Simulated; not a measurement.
# Al(100) / 3 × (3 Pd(100), 3 Al(100)) / Al(100): do interface resistances add?, part 2 of 2

Aim: resistance against the number of bilayers, first Al(100) / 3 × (3 Pd(100), 3 Al(100)) / Al(100).

unnamed code; plane-wave DFT, PBE, PAW files; ballistic transport by layer matching (Landauer), zero bias; PAW set soft_1.

So far. Step 2 (With 3 films): The lead's potential steps by 33 meV from period to period, which the log calls too much for a lead. The program estimates the junction's conductance to 15 % from the k-mesh, 0.1 % from the leads' distance from neutral and 52 % from their steps; more lead layers would test the latter. Step 3 (With 4 films, bilayers 4): The conductance of the junction is 2.3e14 S/m², 8.7 % under the 2.6e14 S/m² of the last finished run, within the error estimates, leads' steps apart, of 15 and 16 %.

## (4) With 5 films, bilayers 5

The stack now holds 5 films; the k-mesh follows the cell, and the energies span -0.27 to 0.27 eV.

System of this step: Al(100) / 5 × (3 Pd(100), 3 Al(100)) / Al(100). The cell holds 36 atoms: 21 Al and 15 Pd. Cell: a = 2.862 Å, b = 2.862 Å, c = 69.442 Å, α = 90.0°, β = 90.0°, γ = 90.0°. It derives from Al and Pd. Regions: lead, 9 atoms (9 Al); films, 27 atoms (15 Pd and 12 Al). The structure is stacked along c, and the current runs across the ab planes.

input.yaml reads:

```yaml
crystal:
  lattice:
    - [2.862347037, 0.0, 0.0]
    - [0.0, 2.862347037, 0.0]
    - [0.0, 0.0, 69.4418810249]
  atoms:
    - { symbol: Al, position: [0.0, 0.0, 0.0145732299] }
    - { symbol: Al, position: [0.5, 0.5, 0.0437196898] }
    - { symbol: Al, position: [0.0, 0.0, 0.0728661497] }
    - { symbol: Al, position: [0.5, 0.5, 0.1020126096] }
    - { symbol: Pd, position: [0.0, 0.0, 0.129516651] }
    - { symbol: Pd, position: [0.5, 0.5, 0.1553782738] }
    - { symbol: Pd, position: [0.0, 0.0, 0.1812398966] }
    - { symbol: Al, position: [0.5, 0.5, 0.208743938] }
[... 24 atom lines left out ...]
    - { symbol: Al, position: [0.0, 0.0, 0.8979873904] }
    - { symbol: Al, position: [0.5, 0.5, 0.9271338503] }
    - { symbol: Al, position: [0.0, 0.0, 0.9562803102] }
    - { symbol: Al, position: [0.5, 0.5, 0.9854267701] }
kpoints:
  mp_grid: { grid: [13, 13, 1] }
hamiltonian:
  xc: pbe
  pseudopotentials: { kind: paw, paw: { folder: soft_1 } }
scf:
  occupations: { method: fermi_dirac, width: 0.1 }
output:
  transmission:
    leads: [[0, 1]]
    kmesh: [26, 26]
    e_range: [-0.27, 0.27]
    de: 0.036
  write_potential: true
  write_density: true
  volumetric_format: npy
```

Launch:

```sh
dft run input.yaml --threads 4 --pin off --max-ram 8192MiB --backend cpu --events-out ev --progress --plain --runs-dir out
```

The job ended after 5.2 min (4 threads of Arm Neoverse V1, shared host; peak memory 3.5 GiB; 20 min of CPU time).

Numbers from this step:

```
free energy                                                                : -115889.9283 eV
energy at zero smearing                                                    : -115889.6162 eV
Fermi energy                                                               : 12.49 eV
step of the lead's potential                                               : 33.3 meV
lead conductance per cell                                                  : 1.619 G₀
conductance of the junction                                                : 2.25e14 S/m²
junction conductance per cell                                              : 0.2375 G₀
estimated errors of the junction's conductance                             : 1.5, 0.7, 16.1, 73.3, 0.9 % (energy step, band edges, k-mesh, leads' steps, distance from neutral)
area resistance that the stack adds (contact term taken off, spin by spin) : 3.800 fΩ m²
```

Per spin. Transmission, zone mean against energy, zero at the Fermi level:

```csv
energy (eV),"transmission, zone mean"
-0.270,0.233
-0.234,0.235
-0.198,0.229
-0.162,0.259
-0.126,0.272
-0.090,0.275
-0.054,0.253
-0.018,0.251
0.018,0.212
0.054,0.261
0.090,0.264
0.126,0.255
0.162,0.272
0.198,0.274
0.234,0.239
0.270,0.264
```

The conductance of the junction is 2.2e14 S/m², 3.6 % under the 2.3e14 S/m² of the last finished run, within the error estimates, leads' steps apart, of 16 and 16 %. The estimate from the leads' steps, 73 %, is larger still.

## (5) All levels side by side

Times are for 4 threads of Arm Neoverse V1, shared host. Results by setting:

| no. | bilayers | area resistance that the stack adds (contact term taken off, spin by spin) (fΩ m²) | conductance of the junction (S/m²) | time | memory (GiB) |
| --- | --- | --- | --- | --- | --- |
| 1 | 3 | 3.264 | 2.55e14 | 4.7 min | 1.7 |
| 2 | 4 | 3.639 | 2.33e14 | 3.6 min | 2.5 |
| 3 | 5 | 3.800 | 2.25e14 | 5.2 min | 3.5 |

## (6) With 4 films

The same run once more with an input made wrong on purpose.

This step: plane-wave DFT, PBE, PAW files; ballistic transport by layer matching (Landauer), zero bias; changed: basis.ecutwfc = "30 meV", scf.max_iter = 75.

System of this step: Al(100) / 4 × (3 Pd(100), 3 Al(100)) / Al(100). The cell holds 30 atoms: 18 Al and 12 Pd. Its edges and angles: a = 2.862 Å, b = 2.862 Å, c = 57.982 Å, α = 90.0°, β = 90.0°, γ = 90.0°. It derives from Al and Pd. Regions: lead, 9 atoms (9 Al); films, 21 atoms (12 Pd and 9 Al). The structure is stacked along c, and the current runs across the ab planes.

input.yaml reads:

```yaml
crystal:
  lattice:
    - [2.862347037, 0.0, 0.0]
    - [0.0, 2.862347037, 0.0]
    - [0.0, 0.0, 57.9822868199]
  atoms:
    - { symbol: Al, position: [0.0, 0.0, 0.0174534768] }
    - { symbol: Al, position: [0.5, 0.5, 0.0523604305] }
    - { symbol: Al, position: [0.0, 0.0, 0.0872673842] }
    - { symbol: Al, position: [0.5, 0.5, 0.1221743379] }
    - { symbol: Pd, position: [0.0, 0.0, 0.1551142661] }
    - { symbol: Pd, position: [0.5, 0.5, 0.1860871689] }
    - { symbol: Pd, position: [0.0, 0.0, 0.2170600718] }
    - { symbol: Al, position: [0.5, 0.5, 0.25] }
[... 18 atom lines left out ...]
    - { symbol: Al, position: [0.0, 0.0, 0.8778256621] }
    - { symbol: Al, position: [0.5, 0.5, 0.9127326158] }
    - { symbol: Al, position: [0.0, 0.0, 0.9476395695] }
    - { symbol: Al, position: [0.5, 0.5, 0.9825465232] }
kpoints:
  mp_grid: { grid: [13, 13, 1] }
hamiltonian:
  xc: pbe
  pseudopotentials: { kind: paw, paw: { folder: soft_1 } }
scf:
  occupations: { method: fermi_dirac, width: 0.1 }
  max_iter: 75
output:
  transmission:
    leads: [[0, 1]]
    kmesh: [26, 26]
    e_range: [-0.27, 0.27]
    de: 0.036
  write_potential: true
  write_density: true
  volumetric_format: npy
basis:
  ecutwfc: "30 meV"
```

The job ended after 0.05 s (4 threads; peak memory 0.06 GiB).

The program refused the input before any cycle.

The program's message: “Error: inconsistent input (basis.ecutwfc, kpoints): the smallest per-k basis holds n_pw = 0 plane waves (k-point 1, counted from 0 among those solved) but the deck needs at least 136 band(s) per chann …”

The change that led to it: basis.ecutwfc = "30 meV".

## (7) Summary of results

```json
{
  "area resistance, 3 films": "3.26 fΩ m²",
  "area resistance, 4 films": "3.64 fΩ m²",
  "area resistance, 5 films": "3.80 fΩ m²"
}
```

In words: The stack adds 3.3 fΩ m² with 3 films and 3.8 fΩ m² with 5. From 4 films on no step exceeds the two runs' error estimates together, so further interfaces add little that these runs resolve. Atoms sit on ideal sites and aren't relaxed. A lead's potential steps by up to 33 meV from period to period, which the log calls too much, so longer leads could move the result. The program's error estimate for the conductance, leads' steps apart, is near 16 %. The program's estimate of the error from the leads' steps alone runs to 73 %. Pd(100) is stretched by 4.1 % in plane to fit Al(100), at its own atomic volume.

[Logs are printed without paths, hosts, clocks, repeated set-up lines and the standing remarks that a program may print on its own settings, such as how far it seeks lower states.]

[Hosts, paths, dates, database ids (printed as entryN), source tags and the programs' standing remarks are cut or masked in the printed files.]
